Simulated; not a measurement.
# TeWSe monolayer, Janus under uniaxial strain along the armchair direction, normal to a, with the width clamped, part 2 of 2

Wanted: the shifts of the zone-centre modes of TeWSe monolayer, Janus with strain.

DFT PBEsol, scalar-relativistic, plane waves, PAW; PAW set soft_1.

So far. Step 4 (Tight relaxation): The largest force component left is 0.61 meV/Å, within the tolerances set.

### Step 5. Zone-centre response at rest

Phonons follow from the second derivative of the energy, found here by linear response.

The modes at rest are the reference of the series.

Contents of input.yaml:

```yaml
crystal:
  lattice:
    - [3.3813300381, 0.0, 0.0]
    - [-1.690665019, 2.9283177116, 0.0]
    - [0.0, 0.0, 30.4]
  atoms:
    - { symbol: W, position: [0.3333333333, 0.6666666667, 0.3305881392] }
    - { symbol: Se, position: [0.6666666667, 0.3333333333, 0.3838372219] }
    - { symbol: Te, position: [0.6666666667, 0.3333333333, 0.2691272704] }
  periodic: [true, true, false]
kpoints:
  mp_grid: { grid: [9, 9, 1] }
hamiltonian:
  xc: pbesol
  pseudopotentials: { kind: paw, paw: { folder: soft_1 }, xc_functional: pbe }
scf:
  occupations: { method: fixed }
output:
  eigenvalues: true
phonons:
  method: dfpt
```

On the command line:

```console
> dft run input.yaml --threads 4 --pin off --max-ram 16384MiB --backend cpu --events-out ev --progress --plain --runs-dir out
```

Numbers of over 12 decimals in the logs are rounded to 6 here.

Output:

```text
[...]
Crystal: 3 atoms, lattice volume = 301.009 Å³
Basis set: ecut = 420 eV, 5921 PW (Γ), exchange–correlation on 48×48×432 points (8 copies of the dense FFT grid, shifted against one another)
Bands: 28, of which v1, the nominal top of the filled ones, is band 23 counted from 1 (22 counted from 0)
Symmetry: 6 space group operations
k-points: 25 of 81 (irreducible under 2 space group operations, time reversal used)
[...]
SCF iter   1: F=—  HF=-22584.728195 eV  |F-HF|=—  |Δ(HF+E_count)|=         —  Δρ=1.49e-2  dr2=2.51e0  ethr=3.10e-3  ⟨swp⟩=7.4  Hψ=3509  notcnv=0  defer=74
[...]
SCF iter  13: F=-22584.276771 eV  HF=-22584.276771 eV  |F-HF|=1.06e-10  |Δ(HF+E_count)|=  3.46e-10  Δρ=6.39e-8  dr2=9.48e-11  ethr=1.00e-12  ⟨swp⟩=8.6  Hψ=4310  notcnv=0
SCF 1 converged in 13 iterations: F = -22584.276771 eV  dr2 = 9.48e-11
[...]
DFPT response loops at Γ: preconditioner auto → none (the input reference at scf.mixing.eps_inf says where Resta's filter doesn't serve); β = 0.50; Broyden in place of MSR1
SCF converged after 13 iterations
Free energy (F): -22584.276771 eV
[...]
Internal energy: -22584.276771 eV  (E = F + TS)
E sigma→0 (E₀):  -22584.276771 eV
Fermi energy:    -4.995228 eV
[...]
--- Band table (eV; the first three rows and the last of 25) ---
  k-point 0: bands = [... 19 lower, -7.1710, -5.7773, -5.7773, -5.2573, -1.9887 (-1.9887°), -1.9887 (-1.9887°), -1.1522, -1.1522, ... 1 higher]
  k-point 1: bands = [... 19 lower, -7.0702, -6.0116, -5.9850, -5.2701, -2.4288, -2.0638 (-2.0638°), -1.9537 (-1.9537°), -1.2673, ... 1 higher]
  k-point 2: bands = [... 19 lower, -7.0789, -6.4984, -6.1014, -5.6475, -3.1485, -2.3652, -2.2918, -1.0141, ... 1 higher]
  k-point 24: bands = [... 19 lower, -8.2402, -7.6112, -6.5302, -5.4458, -3.3725, -2.5287, -2.2162, -0.7717, ... 1 higher]
  ° read free of the cell's end (the report's vacuum.weakly_bound_levels)
--- Phonons (Γ-DFPT): 6 representative perturbations + reference, on 25 of 81 k-points (Σ response iterations 26) ---
  k mesh reduced under 2 symmetry operations, with k and −k counted as one. Each operation leaves every solved perturbation unchanged. A smaller set is not used because it would not reduce the number of displacements times k-points to solve
  ASR residual: 1.027e-4 → 0.000e0 eV/Å²; symmetrization residual: 3.876e-5 eV/Å²
  ASR residual per site (eV/Å²): 7.46e-5 1.03e-4 1.84e-5
  Γ frequencies (cm⁻¹): 0.00 0.00 0.00 139.98 139.98 202.64 226.24 226.24 283.08
  non-analytic LO–TO correction: not included (Born effective charges unavailable; polar crystals: no LO–TO splitting at Γ)
```

It took 46 s on 4 threads of Arm Neoverse V1, shared host; peak memory 1.2 GiB; 2.9 min of CPU time.

In the SCF lines HF is the Harris–Foulkes energy and dr2 the Hartree energy of the density residual, in eV; the loop may stop once dr2 is under the threshold and the program's other checks hold. Hψ counts applications of the Hamiltonian.

Numbers from this step:

```yaml
sum_rule_residual_before_enforcement: 1.03e-4 eV/Å²
point_group: 3m
highest_optical_mode_at_the_zone_centre_no_lo_to_term: 283.1 cm⁻¹
lowest_optical_zone_centre_mode: 140.0 cm⁻¹
```

Without the LO-TO term. Patterns of degenerate modes are one choice out of their space. The modes at Γ (shares of kinetic energy by element, %):

| mode | frequency (cm⁻¹) | symmetry | W % | Se % | Te % |
| --- | --- | --- | --- | --- | --- |
| 1 | 0.0 | acoustic | 47 | 20 | 33 |
| 2 | 0.0 | acoustic | 47 | 20 | 33 |
| 3 | 0.0 | acoustic | 47 | 20 | 33 |
| 4 | 140.0 | E | 7 | 34 | 59 |
| 5 | 140.0 | E | 7 | 34 | 59 |
| 6 | 202.6 | A1 | 9 | 29 | 62 |
| 7 | 226.2 | E | 46 | 46 | 8 |
| 8 | 226.2 | E | 46 | 46 | 8 |
| 9 | 283.1 | A1 | 44 | 51 | 6 |

Displacements in mode 5 (140.0 cm⁻¹), the largest set to 1:
```
W1  -0.28  0.00  0.00
Se2 -0.96  0.00  0.00
Te3  1.00  0.00  0.00
```

Displacements in mode 9 (283.1 cm⁻¹), the largest set to 1:
```
W1   0.00  0.00 -0.61
Se2  0.00  0.00  1.00
Te3  0.00  0.00  0.26
```

Before it was imposed, the acoustic sum rule was missed by 1.0e-4 eV/Å². Small misses are needed for a sound result but don't prove that mesh and cutoff are converged. The lowest optical mode is real, 140 cm⁻¹.

### Step 6. Relaxation of a member: uniaxial strain of +5 % along the armchair direction, normal to a, with the width clamped

The cell takes a uniaxial strain of +5 % along the armchair direction, normal to a, with the width clamped. The cell is held, and the atoms relax in it.

input.yaml, the sections that differ from step 5:

```yaml
crystal:
  lattice:
    - [3.3813300381, 0.0, 0.0]
    - [-1.690665019, 3.0747335971, 0.0]
    - [0.0, 0.0, 30.4]
  atoms:
    - { symbol: W, position: [0.3351690258, 0.6703380517, 0.3305547632] }
    - { symbol: Se, position: [0.6657057364, 0.3314114728, 0.3829672091] }
    - { symbol: Te, position: [0.6657919045, 0.331583809, 0.2700306593] }
  periodic: [true, true, false]
scf:
  occupations: { method: gaussian, width: 0.02 }
output:
  forces: true
  stress: true
  eigenvalues: true
relax:
  adjacent_minimum: "off"
  f_tol: 0.001
  max_steps: 60
# kpoints, hamiltonian: as in step 5
# phonons: removed
```

Output:

```text
[...]
--- Relaxed structure (5 steps of the walk, 4 accepted, 0 SCFs on fresh bases) ---
  F+E_penalty+E_count = -22584.19888793 eV   max|allowed force component| = 3.396e-5 eV/Å
  cell:  # Å, volume = 316.0593 Å³
    - [3.3813300381, -2.749287592040768e-11, 0.0]
    - [-1.690665019025, 3.074734, 0.0]
    - [0.0, 0.0, 30.4]
  atoms:
    - { symbol: W, position: [0.335564, 0.671129, 0.330548] }
    - { symbol: Se, position: [0.665508, 0.331016, 0.382752] }
    - { symbol: Te, position: [0.665594, 0.331188, 0.270252] }
[key lines of the parts left out:]
SCF converged after 5 iterations
Free energy (F): -22584.198888 eV
Fermi energy:    -4.476573 eV
P = ½ c Tr σ = -2.7661 N/m
```

Elapsed: 34 s, on 4 threads; peak memory 0.73 GiB.

Relaxation path:

| step | energy less that of the first step (eV) | largest force component (eV/Å) |
| --- | --- | --- |
| 1 | 0.0000 | 0.1037 |
| 2 | 0.0038 | 0.3174 |
| 3 | -0.0008 | 0.0045 |
| 4 | -0.0008 | 0.0015 |
| 5 | -0.0008 | 0.0000 |

Relaxation step 2 was tried and not accepted.

Forces are held to the 2 operations that the run works with; a distortion that breaks them can't arise in this run.

Final coordinates:

```xyz
3
Lattice="3.3813 0.0000 0.0000 -1.6907 3.0747 0.0000 0.0000 0.0000 30.4000" Properties=species:S:1:pos:R:3
W     0.0000    2.0635   10.0487
Se    1.6907    1.0178   11.6357
Te    1.6907    1.0183    8.2157
```

This step gave:

```
gap on the k-mesh : 1.195 eV
area per atom     : 3.466 Å²
```

The largest force component left is 0.034 meV/Å.

### Step 7. Zone-centre modes of the member: uniaxial strain of +5 % along the armchair direction, normal to a, with the width clamped

The zone-centre modes follow for uniaxial strain of +5 % along the armchair direction, normal to a, with the width clamped.

input.yaml, the sections that differ from step 6:

```yaml
crystal:
  lattice:
    - [3.3813300381, 0.0, 0.0]
    - [-1.690665019, 3.0747335971, 0.0]
    - [0.0, 0.0, 30.4]
  atoms:
    - { symbol: W, position: [0.335564331, 0.671128662, 0.3305481593] }
    - { symbol: Se, position: [0.6655080961, 0.3310161923, 0.3827523298] }
    - { symbol: Te, position: [0.6655942396, 0.3311884792, 0.2702521424] }
  periodic: [true, true, false]
scf:
  occupations: { method: fixed }
output:
  eigenvalues: true
phonons:
  method: dfpt
# kpoints, hamiltonian: as in step 6
# relax: removed
```

Output:

```text
zone centre: on kpoints.mp_grid the ground state, and the responses unless they are solved on pairs of k-points, stand on 25 of the mesh's 81 k-points, reduced under 2 symmetry operations, with k and −k counted as one. Each operation leaves every solved displacement unchanged or reverses it
[...]
Crystal: 3 atoms, lattice volume = 316.059 Å³
Basis set: ecut = 420 eV, 6147 PW (Γ), exchange–correlation on 48×48×432 points (8 copies of the dense FFT grid, shifted against one another)
Bands: 28, of which v1, the nominal top of the filled ones, is band 23 counted from 1 (22 counted from 0)
Symmetry: 2 space group operations
k-points: 25 of 81 (time reversal used)
[...]
SCF iter   1: F=—  HF=-22584.588303 eV  |F-HF|=—  |Δ(HF+E_count)|=         —  Δρ=1.46e-2  dr2=2.00e0  ethr=3.10e-3  ⟨swp⟩=7.6  Hψ=3503  notcnv=0  defer=73
[...]
SCF iter  14: F=-22584.198888 eV  HF=-22584.198888 eV  |F-HF|=2.55e-11  |Δ(HF+E_count)|=  1.35e-10  Δρ=3.04e-8  dr2=4.38e-12  ethr=1.00e-12  ⟨swp⟩=27.1  Hψ=7152  notcnv=0
SCF 1 converged in 14 iterations: F = -22584.198888 eV  dr2 = 4.38e-12
[...]
SCF converged after 14 iterations
Free energy (F): -22584.198888 eV
[...]
Internal energy: -22584.198888 eV  (E = F + TS)
E sigma→0 (E₀):  -22584.198888 eV
Fermi energy:    -5.074263 eV
[...]
--- Band table (eV; the first three rows and the last of 25) ---
  k-point 0: bands = [... 19 lower, -7.0903, -6.2257, -5.8519, -5.0936, -2.4001, -2.0842 (-2.0842°), -1.7788 (-1.7788°), -1.2578, ... 1 higher]
  k-point 1: bands = [... 19 lower, -7.1024, -6.2934, -6.0178, -5.2085, -2.7349, -2.4674, -2.0005 (-2.0005°), -1.3904, ... 1 higher]
  k-point 2: bands = [... 19 lower, -7.0572, -6.5428, -6.1341, -5.6857, -3.2750, -2.4701, -2.3452, -1.1585, ... 1 higher]
  k-point 24: bands = [... 19 lower, -8.2305, -7.5284, -6.4252, -5.6788, -3.4360, -2.6081, -2.4365, -0.8664, ... 1 higher]
  ° read free of the cell's end (the report's vacuum.weakly_bound_levels)
[...]
ASR residual: 9.930e-5 → 0.000e0 eV/Å²; symmetrization residual: 7.002e-5 eV/Å²
  ASR residual per site (eV/Å²): 9.93e-5 4.75e-5 8.93e-5
  Γ frequencies (cm⁻¹): 0.00 0.00 0.00 137.01 139.94 201.16 218.04 224.24 275.82
[...]
```

Wall time 75 s (4 threads); peak memory 1.2 GiB; 4.7 min of CPU time.

This step gave:

| Property | Result |
| --- | --- |
| sum-rule residual before enforcement | 9.93e-5 eV/Å² |
| point group | m |
| highest optical mode at the zone centre (no LO-TO term) | 275.8 cm⁻¹ |
| lowest optical zone-centre mode | 137.0 cm⁻¹ |

Without the LO-TO term. Patterns of degenerate modes are one choice out of their space. Modes at Γ, with each element's share of the kinetic energy:

| mode | frequency (cm⁻¹) | symmetry | W % | Se % | Te % |
| --- | --- | --- | --- | --- | --- |
| 1 | 0.0 | acoustic | 47 | 20 | 33 |
| 2 | 0.0 | acoustic | 47 | 20 | 33 |
| 3 | 0.0 | acoustic | 47 | 20 | 33 |
| 4 | 137.0 | A' | 6 | 35 | 59 |
| 5 | 139.9 | A'' | 6 | 35 | 59 |
| 6 | 201.2 | A' | 10 | 32 | 58 |
| 7 | 218.0 | A' | 46 | 42 | 13 |
| 8 | 224.2 | A'' | 47 | 45 | 8 |
| 9 | 275.8 | A' | 44 | 51 | 5 |

The lowest optical mode is real, 137 cm⁻¹, and the highest lies at 275.8 cm⁻¹.

For the highest optical mode at the zone centre (no LO-TO term), step 5 gave 283 cm⁻¹; this run, with strain 5 %, gives 276 cm⁻¹ (-3 %).

### Step 8. A member of the series: uniaxial strain of -3 % along the armchair direction, normal to a, with the width clamped

The cell takes a uniaxial strain of -3 % along the armchair direction, normal to a, with the width clamped. The cell is held, and the atoms relax in it.

input.yaml, the sections that differ from step 7:

```yaml
crystal:
  lattice:
    - [3.3813300381, 0.0, 0.0]
    - [-1.690665019, 2.8404681803, 0.0]
    - [0.0, 0.0, 30.4]
  atoms:
    - { symbol: W, position: [0.3322592614, 0.6645185227, 0.330609395] }
    - { symbol: Se, position: [0.6672557587, 0.3345115174, 0.3842756643] }
    - { symbol: Te, position: [0.6671516466, 0.3343032933, 0.2686675722] }
  periodic: [true, true, false]
scf:
  occupations: { method: gaussian, width: 0.02 }
output:
  forces: true
  stress: true
  eigenvalues: true
relax:
  adjacent_minimum: "off"
  f_tol: 0.001
  max_steps: 60
# kpoints, hamiltonian: as in step 7
# phonons: removed
```

Output:

```text
[...]
Crystal: 3 atoms, lattice volume = 291.979 Å³
Basis set: ecut = 420 eV, 5797 PW (Γ), exchange–correlation on 48×48×432 points (8 copies of the dense FFT grid, shifted against one another)
Bands: 28, of which v1, the nominal top of the filled ones, is band 23 counted from 1 (22 counted from 0)
Symmetry: 2 space group operations
[...]
--- Relaxed structure (5 steps of the walk, 4 accepted, 0 SCFs on fresh bases) ---
  F+E_penalty+E_count = -22584.24271328 eV   max|allowed force component| = 6.727e-5 eV/Å
  cell:  # Å, volume = 291.9786 Å³
    - [3.3813300381, -2.976032960328782e-11, 0.0]
    - [-1.690665019025, 2.840468, 0.0]
    - [0.0, 0.0, 30.4]
  atoms:
    - { symbol: W, position: [0.331682, 0.663363, 0.330621] }
    - { symbol: Se, position: [0.667579, 0.335159, 0.384496] }
    - { symbol: Te, position: [0.667406, 0.334811, 0.268436] }
[key lines of the parts left out:]
SCF converged after 5 iterations
Free energy (F): -22584.242713 eV
Fermi energy:    -4.195463 eV
P = ½ c Tr σ = 2.2061 N/m
```

Elapsed: 31 s, on 4 threads; peak memory 0.71 GiB; 2 min of CPU time.

The steps of the relaxation:

| step | energy less that of the first step (eV) | largest force component (eV/Å) |
| --- | --- | --- |
| 1 | 0.0000 | 0.1148 |
| 2 | 0.0034 | 0.3061 |
| 3 | -0.0010 | 0.0098 |
| 4 | -0.0010 | 0.0052 |
| 5 | -0.0010 | 0.0001 |

Relaxation step 2 was tried and not accepted.

Forces are held to the 2 operations that the run works with; a distortion that breaks them can't arise in this run.

The relaxed structure:

```
W Se Te
1.0
     3.38133    0.00000    0.00000
    -1.69067    2.84047    0.00000
     0.00000    0.00000   30.40000
W Se Te
1 1 1
Direct
  0.33168 0.66336 0.33062
  0.66758 0.33516 0.38450
  0.66741 0.33481 0.26844
```

This step gave:

```yaml
gap_on_the_k_mesh: 1.505 eV
area_per_atom: 3.202 Å²
```

The largest force component left is 0.067 meV/Å.

### Step 9. Modes of this member: uniaxial strain of -3 % along the armchair direction, normal to a, with the width clamped

The zone-centre modes follow for uniaxial strain of -3 % along the armchair direction, normal to a, with the width clamped.

input.yaml, the sections that differ from step 8:

```yaml
crystal:
  lattice:
    - [3.3813300381, 0.0, 0.0]
    - [-1.690665019, 2.8404681803, 0.0]
    - [0.0, 0.0, 30.4]
  atoms:
    - { symbol: W, position: [0.331681652, 0.663363304, 0.3306205809] }
    - { symbol: Se, position: [0.6675793209, 0.3351586418, 0.3844955779] }
    - { symbol: Te, position: [0.6674056938, 0.3348113877, 0.2684364727] }
  periodic: [true, true, false]
scf:
  occupations: { method: fixed }
output:
  eigenvalues: true
phonons:
  method: dfpt
# kpoints, hamiltonian: as in step 8
# relax: removed
```

Output:

```text
[...]
Crystal: 3 atoms, lattice volume = 291.979 Å³
Basis set: ecut = 420 eV, 5797 PW (Γ), exchange–correlation on 48×48×432 points (8 copies of the dense FFT grid, shifted against one another)
Bands: 28, of which v1, the nominal top of the filled ones, is band 23 counted from 1 (22 counted from 0)
Symmetry: 2 space group operations
k-points: 25 of 81 (time reversal used)
[...]
k-point 24: bands = [... 19 lower, -8.2507, -7.6686, -6.5852, -5.2850, -3.3381, -2.4751, -2.1023, -0.6957, ... 1 higher]
  ° read free of the cell's end (the report's vacuum.weakly_bound_levels)
[...]
ASR residual: 2.229e-4 → 0.000e0 eV/Å²; symmetrization residual: 6.517e-5 eV/Å²
  ASR residual per site (eV/Å²): 2.23e-4 7.70e-5 8.23e-5
  Γ frequencies (cm⁻¹): 0.00 0.00 0.00 139.44 140.62 202.62 226.29 230.22 286.87
[...]
[key lines of the parts left out:]
SCF converged after 13 iterations
Free energy (F): -22584.242713 eV
Fermi energy:    -4.947894 eV
```

Elapsed: 68 s, on 4 threads; peak memory 1.2 GiB; 4.3 min of CPU time.

This step gave:

| Property | Result |
| --- | --- |
| sum-rule residual before enforcement | 2.23e-4 eV/Å² |
| highest optical mode at the zone centre (no LO-TO term) | 286.9 cm⁻¹ |
| lowest optical zone-centre mode | 139.4 cm⁻¹ |

Without the LO-TO term. Patterns of degenerate modes are one choice out of their space. The modes at Γ (shares of kinetic energy by element, %):

| mode | frequency (cm⁻¹) | symmetry | W % | Se % | Te % |
| --- | --- | --- | --- | --- | --- |
| 1 | 0.0 | acoustic | 47 | 20 | 33 |
| 2 | 0.0 | acoustic | 47 | 20 | 33 |
| 3 | 0.0 | acoustic | 47 | 20 | 33 |
| 4 | 139.4 | A'' | 7 | 33 | 60 |
| 5 | 140.6 | A' | 7 | 33 | 60 |
| 6 | 202.6 | A' | 9 | 29 | 61 |
| 7 | 226.3 | A'' | 46 | 46 | 8 |
| 8 | 230.2 | A' | 46 | 46 | 8 |
| 9 | 286.9 | A' | 44 | 51 | 5 |

The lowest optical mode is real, 139 cm⁻¹, and the highest lies at 286.9 cm⁻¹.

### Step 10. All members side by side

The members are set side by side, also those not shown above.

Energies are extrapolated to zero smearing, and E0 is that at rest; the cell is clamped and the atoms are relaxed. State of the crystal along the series:

| strain (%) | E - E0 (meV/atom) | gap on mesh (eV) |
| --- | --- | --- |
| -3 | 11.35 | 1.505 |
| -2 | 4.922 | 1.529 |
| -1 | 1.202 | 1.553 |
| 0 | 0 | 1.499 |
| 1 | 1.14 | 1.434 |
| 2 | 4.456 | 1.371 |
| 3 | 9.793 | 1.31 |
| 4 | 17.01 | 1.251 |
| 5 | 25.96 | 1.195 |

Optical modes are counted from below at rest and tracked from member to member by their patterns, and modes that stay within 0.3 cm⁻¹ of each other stand once; labels, where given, are those at rest, then, where named, those of the strained cell; the cell is clamped and the atoms are relaxed. Optical modes along the series:

| strain (%) | optical mode 1 E to A' single part (cm⁻¹) | optical mode 2 E to A'' single part (cm⁻¹) | optical mode 3 A1 to A' (cm⁻¹) | optical mode 4 E to A' single part (cm⁻¹) | optical mode 5 E to A'' single part (cm⁻¹) | optical mode 6 A1 to A' (cm⁻¹) |
| --- | --- | --- | --- | --- | --- | --- |
| -3 | 140.6 | 139.4 | 202.6 | 230.2 | 226.3 | 286.9 |
| -2 | 140.5 | 139.7 | 202.7 | 229 | 226.4 | 285.6 |
| -1 | 140.3 | 139.8 | 202.7 | 227.7 | 226.3 | 284.4 |
| 0 | 140 | 140 | 202.6 | 226.2 | 226.2 | 283.1 |
| 1 | 139.6 | 140.1 | 202.5 | 224.7 | 226 | 281.7 |
| 2 | 139.1 | 140.1 | 202.3 | 223.1 | 225.7 | 280.3 |
| 3 | 138.5 | 140.1 | 202.1 | 221.4 | 225.3 | 278.9 |
| 4 | 137.8 | 140 | 201.7 | 219.7 | 224.8 | 277.4 |
| 5 | 137 | 139.9 | 201.2 | 218 | 224.2 | 275.8 |

Value and slope at zero strain of a cubic (a lower polynomial where under five rows exist) through the rows within 2 % of rest. Slopes at rest:

| mode | frequency (cm⁻¹) | shift per percent of strain (cm⁻¹) |
| --- | --- | --- |
| optical mode 1 E to A' single part | 140 | -0.35 |
| optical mode 2 E to A'' single part | 140 | 0.1 |
| optical mode 3 A1 to A' | 202.6 | -0.08 |
| optical mode 4 E to A' single part | 226.2 | -1.49 |
| optical mode 5 E to A'' single part | 226.2 | -0.16 |
| optical mode 6 A1 to A' | 283.1 | -1.32 |

### Step 11. Summary of results

```
members                                                          : 9
highest optical mode at the zone centre (no LO-TO term), at rest : 283.1 cm⁻¹
optical mode 3 A1 to A', shift per percent                       : -0.08 cm⁻¹
optical mode 4 E to A' single part, shift per percent            : -1.49 cm⁻¹
optical mode 5 E to A'' single part, shift per percent           : -0.16 cm⁻¹
optical mode 6 A1 to A', shift per percent                       : -1.32 cm⁻¹
```

**Reading.** The strain lowers the symmetry: the level at 226.2 cm⁻¹ splits, into 218.0 and 224.2 cm⁻¹ at +5 %. Within 2 % of rest optical mode 3 A1 to A' and optical mode 5 E to A'' single part bend away from a straight line, so a single slope holds only near rest. The fastest shift in the table of slopes is -1.5 cm⁻¹ for each percent (optical mode 4 E to A' single part). The width is clamped, so the contraction across the strain that a free sheet shows is left out. These are harmonic frequencies at zero temperature: anharmonic shifts, linewidths and thermal expansion are left out. Spin-orbit coupling is left out, which can matter for the heavy elements here. The starting cell was built on a prototype and not taken from a measurement. The PAW files were made for PBE; the program adapts parts of them to the functional of the run, but their partial waves stay those of PBE, an approximation that was not tested in this session. Only the zone centre was solved, so an instability at another wavevector cannot show here. In a sheet the LO-TO splitting vanishes at the zone centre, so no such term is missing here.

[Logs are printed without paths, hosts, clocks, repeated set-up lines and the standing remarks that a program may print on its own settings, such as how far it seeks lower states.]

[Hosts, paths, dates, database ids (printed as entryN), source tags and the programs' standing remarks are cut or masked in the printed files.]
